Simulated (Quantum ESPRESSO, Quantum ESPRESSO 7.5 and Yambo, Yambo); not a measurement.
# Quasiparticle gap of CdBr2 (1T monolayer) in Yambo

Aim: the G0W0 gap of CdBr2 (1T monolayer) on PBE, step by step.

Main program and level: Quantum ESPRESSO 7.5 and Yambo 5.3.0; PBE and many-body steps on it, plane waves.

This is a report of a sequence of runs, with most program output left out.

### Step 1. The structure

The cell holds 3 atoms: 1 Cd and 2 Br. Cell: a = 4.066 Å, b = 4.066 Å, c = 15.000 Å, α = 90.0°, β = 90.0°, γ = 120.0°. Vacuum lies along c.

The structure was relaxed with PBE. The runs that relaxed it are not among those shown.

### Step 2. Ground state

This step: Quantum ESPRESSO 7.5; DFT, PBE, plane waves, norm-conserving pseudopotentials.

The ground-state density comes first.

Input file pw.in:

```
&control
  calculation = 'scf'
  prefix = 'x'
  outdir = 'o'
  pseudo_dir = 'pseudo'
/
&system
  ibrav = 0
  nat = 3
  ntyp = 2
  ecutwfc = 94.0
  nbnd = 32
  force_symmorphic = .true.
/
&electrons
  conv_thr = 1e-10
  electron_maxstep = 80
  mixing_beta = 0.5
/
ATOMIC_SPECIES
  Cd 112.41 Cd.upf
  Br 79.904 Br.upf
CELL_PARAMETERS angstrom
  4.0655817276 0.0000000001 0.0000000000
  -2.0327908639 3.5208970573 0.0000000000
  0.0000000000 0.0000000000 15.0000000000
ATOMIC_POSITIONS crystal
  Cd 0.0000000000 0.0000000000 0.5000000000
  Br 0.3333333333 0.6666666667 0.6043317841
  Br 0.6666666667 0.3333333333 0.3956682159
K_POINTS automatic
  9 9 1 0 0 0
```

The run is started by

```console
$ OMP_NUM_THREADS=1 mpirun -n 8 pw.x -nk 8 -in pw.in > pw.out
```

Elapsed: 30 s, on 8 MPI ranks of Arm Neoverse V2, shared host; peak memory 1.6 GiB; 3.8 min of CPU time.

This step gave:

| Quantity | Value |
| --- | --- |
| total energy | -12141.2463 eV |
| gap | 3.231 eV |
| k of the valence top | 0, 0, 0 |
| k of the conduction bottom | 0, 0, 0 |
| least direct gap | 3.231 eV |

The gap is direct, at Γ.

### Step 3. Bands along the symmetry lines

Levels along a band path, at the cheap level, show where the edges lie and whether the meshes to come will hold them.

Input file pw.in:

```
&control
  calculation = 'bands'
  prefix = 'x'
  outdir = 'o'
  pseudo_dir = 'pseudo'
/
&system
  ibrav = 0
  nat = 3
  ntyp = 2
  ecutwfc = 94.0
  nbnd = 33
  force_symmorphic = .true.
/
&electrons
  conv_thr = 1e-9
  electron_maxstep = 80
  diago_full_acc = .true.
  diago_thr_init = 5e-6
/
ATOMIC_SPECIES
  Cd 112.41 Cd.upf
  Br 79.904 Br.upf
CELL_PARAMETERS angstrom
  4.0655817276 0.0000000001 0.0000000000
  -2.0327908639 3.5208970573 0.0000000000
  0.0000000000 0.0000000000 15.0000000000
ATOMIC_POSITIONS crystal
  Cd 0.0000000000 0.0000000000 0.5000000000
  Br 0.3333333333 0.6666666667 0.6043317841
  Br 0.6666666667 0.3333333333 0.3956682159
K_POINTS crystal
  25
  0.00000000 0.00000000 0.00000000 1
  0.06250000 0.00000000 0.00000000 1
  0.12500000 0.00000000 0.00000000 1
  0.18750000 0.00000000 0.00000000 1
  0.25000000 0.00000000 0.00000000 1
  0.31250000 0.00000000 0.00000000 1
  0.37500000 0.00000000 0.00000000 1
  0.43750000 0.00000000 0.00000000 1
  0.50000000 0.00000000 0.00000000 1
  0.47916667 0.04166667 0.00000000 1
  0.45833333 0.08333333 0.00000000 1
  0.43750000 0.12500000 0.00000000 1
  0.41666666 0.16666666 0.00000000 1
  0.39583333 0.20833333 0.00000000 1
  0.37500000 0.25000000 0.00000000 1
  0.35416666 0.29166666 0.00000000 1
  0.33333333 0.33333333 0.00000000 1
  0.29166666 0.29166666 0.00000000 1
  0.25000000 0.25000000 0.00000000 1
  0.20833333 0.20833333 0.00000000 1
  0.16666666 0.16666666 0.00000000 1
  0.12500000 0.12500000 0.00000000 1
  0.08333333 0.08333333 0.00000000 1
  0.04166667 0.04166667 0.00000000 1
  0.00000000 0.00000000 0.00000000 1
```

Wall time 18 s (8 MPI ranks); peak memory 1.3 GiB; 2.3 min of CPU time.

Numbers from this step:

```
gap                        : 3.230 eV
k of the valence top       : 0.0625, 0, 0
k of the conduction bottom : 0, 0, 0
least direct gap           : 3.231 eV
```

The gap is 3.230 eV, −0.001 eV from the run before at this level.

Electronic bands along the path, in eV, zero at the top of the highest filled band:

| point | band 24 | band 25 | band 26 | band 27 | band 28 | band 29 | band 30 | band 31 |
| --- | --- | --- | --- | --- | --- | --- | --- | --- |
| Γ | -0.37 | -0.37 | 0.00 | 0.00 | 3.23 | 5.38 | 6.95 | 7.24 |
| halfway | -0.91 | -0.83 | -0.38 | -0.03 | 4.10 | 6.21 | 7.39 | 7.71 |
| M | -1.23 | -1.19 | -0.22 | -0.09 | 3.77 | 6.20 | 8.21 | 8.25 |
| halfway | -1.61 | -1.28 | -0.34 | -0.21 | 4.12 | 6.86 | 7.97 | 8.51 |
| K | -1.98 | -1.64 | -0.33 | -0.33 | 4.36 | 7.56 | 7.56 | 8.96 |
| halfway | -1.40 | -0.70 | -0.36 | -0.21 | 4.25 | 6.84 | 7.05 | 7.89 |
| Γ | -0.37 | -0.37 | 0.00 | 0.00 | 3.23 | 5.38 | 6.95 | 7.24 |

### Step 4. Empty states on the mesh, 6×6×1 mesh, 443 bands

The sums over transitions need many empty states on a uniform mesh; this step solves for them.

Input file pw.in:

```
&control
  calculation = 'nscf'
  prefix = 'x'
  outdir = 'o'
  pseudo_dir = 'pseudo'
/
&system
  ibrav = 0
  nat = 3
  ntyp = 2
  ecutwfc = 94.0
  nbnd = 443
  force_symmorphic = .true.
/
&electrons
  conv_thr = 1e-9
  electron_maxstep = 80
  diago_full_acc = .true.
  diago_thr_init = 5e-6
/
ATOMIC_SPECIES
  Cd 112.41 Cd.upf
  Br 79.904 Br.upf
CELL_PARAMETERS angstrom
  4.0655817276 0.0000000001 0.0000000000
  -2.0327908639 3.5208970573 0.0000000000
  0.0000000000 0.0000000000 15.0000000000
ATOMIC_POSITIONS crystal
  Cd 0.0000000000 0.0000000000 0.5000000000
  Br 0.3333333333 0.6666666667 0.6043317841
  Br 0.6666666667 0.3333333333 0.3956682159
K_POINTS automatic
  6 6 1 0 0 0
```

The run is started by

```console
$ OMP_NUM_THREADS=1 mpirun -n 8 pw.x -nk 4 -in pw.in > pw.out
```

The job ended after 3.9 min (8 MPI ranks; peak memory 3.9 GiB; 29 min of CPU time).

This step gave:

* gap: 3.231 eV
* k of the valence top: 0, 0, 0
* k of the conduction bottom: 0, 0, 0
* least direct gap: 3.231 eV
* k points computed: 7
* lowest point of the top converged band, above the valence top: 90.5669 eV

On this mesh the gap is 3.231 eV.

### Step 5. Conversion and set-up

This step: Yambo 5.3.0; conversion and set-up on PBE, plane waves, norm-conserving pseudopotentials.

The states are converted to the many-body program's format and the q mesh is built.

The run is started by

```console
$ (cd o/x.save; p2y > p2y.log; mv SAVE ../..); yambo > setup.log
```

### Step 6. Screening and self-energy, 6×6×1 mesh, 220 bands, screening to 142.9 eV

G0W0 replaces the xc potential by the self-energy, built once from these orbitals. Only a window of levels is corrected, while the sums run over the empty bands that the input names.

This step: G0W0 on PBE, plane waves, norm-conserving pseudopotentials.

Input file gw2.in:

```
HF_and_locXC
gw0
dyson
ppa
em1d
rim_cut
rim_w
RandQpts= 3000000
RandGvec= 100 RL
CUTGeo= "slab z"
RandGvecW= 9 RL
EXXRLvcs= 94 Ry
VXCRLvcs= 376 Ry
Chimod= "HARTREE"
% BndsRnXp
 1 | 220 |
%
NGsBlkXp= 10.5 Ry
% LongDrXp
 1 | 1 | 0 |
%
% GbndRnge
 1 | 220 |
%
DysSolver= "n"
ExtendOut
PPAPntXp= 27.21138 eV
% QPkrange
 1 | 1 | 26 | 29 |
%
```

The run is started by

```console
$ OMP_NUM_THREADS=1 mpirun -n 8 yambo -F gw2.in -J gw2 -C gw2 > gw2.log
```

This step gave:

```
G0W0 gap on the points computed              : 6.072 eV
starting gap on the mesh                     : 3.231 eV
k of the valence top                         : 0, 0, 0
k of the conduction bottom                   : 0, 0, 0
least direct G0W0 gap on the computed points : 6.072 eV
Z at the valence top                         : 0.8070
Z at the conduction bottom                   : 0.8422
```

The gap on the mesh goes from 3.23 eV to 6.07 eV, a correction of +2.84 eV.

Limits: finite bands, cutoff and mesh; no spin-orbit coupling. v1 is the top filled band, c1 the lowest empty one. Levels before and after the correction, in eV, zero at the valence-band top of each column:

|  | conduction bottom | valence top |
| --- | --- | --- |
| Kohn-Sham | 3.23 | 0.00 |
| G0W0 | 6.07 | 0.00 |

|  | level | energy (eV) |
| --- | --- | --- |
| Kohn-Sham | Γ v2-v1 | 0.000 |
| Kohn-Sham | Γ c1 | 3.231 |
| Kohn-Sham | Γ c2 | 5.381 |
| G0W0 | Γ v2-v1 | 0.000 |
| G0W0 | Γ c1 | 6.072 |
| G0W0 | Γ c2 | 8.324 |

### Step 7. Where the time went

Times are wall times on the hardware named with each run, good to a factor of about two.

| step | time | memory (GiB) |
| --- | --- | --- |
| ground state | 30 s | 1.6 |
| bands along the symmetry lines | 18 s | 1.3 |
| empty states on the mesh | 3.9 min | 3.9 |

### Step 8. What came out

```
PBE gap              : 3.23 eV, indirect (only 1 meV under the direct gap)
G0W0 gap on the mesh : 6.07 eV
GW settings          : 6×6×1 mesh, 220 bands, screening to 142.9 eV, Godby-Needs plasmon pole
known limits         : not at the basis limit; no spin-orbit coupling
```

G0W0 moves the gap on the mesh from 3.23 eV to 6.07 eV (+2.84 eV), with Z of 0.81 and 0.84 at the edges. Only 1 of the mesh's irreducible points was corrected, so a valley elsewhere could overtake. The dearest step here is «screening and self-energy». Bands and cutoff are finite, so the gap is not at the basis limit. The miss can reach some tenths of an eV and take either sign; the mesh is an error of its own. In the G0W0 run levels were corrected at 1 k point alone, so a gap called «on the mesh» is the least over those, and an edge elsewhere would be missed. The many-body steps are scalar-relativistic: spin-orbit coupling is not in them.

[Paths, hosts, dates, memory and timing lines, banners, echoed tables and standing remarks are left out of the program output.]

[Logs are printed without paths, hosts, clocks, repeated set-up lines and the standing remarks that a program may print on its own settings, such as how far it seeks lower states.]

[Runs of the session that timed out or met a known fault of the program may be left out.]

[Hosts, paths, dates, database ids (printed as entryN), source tags and the programs' standing remarks are cut or masked in the printed files.]
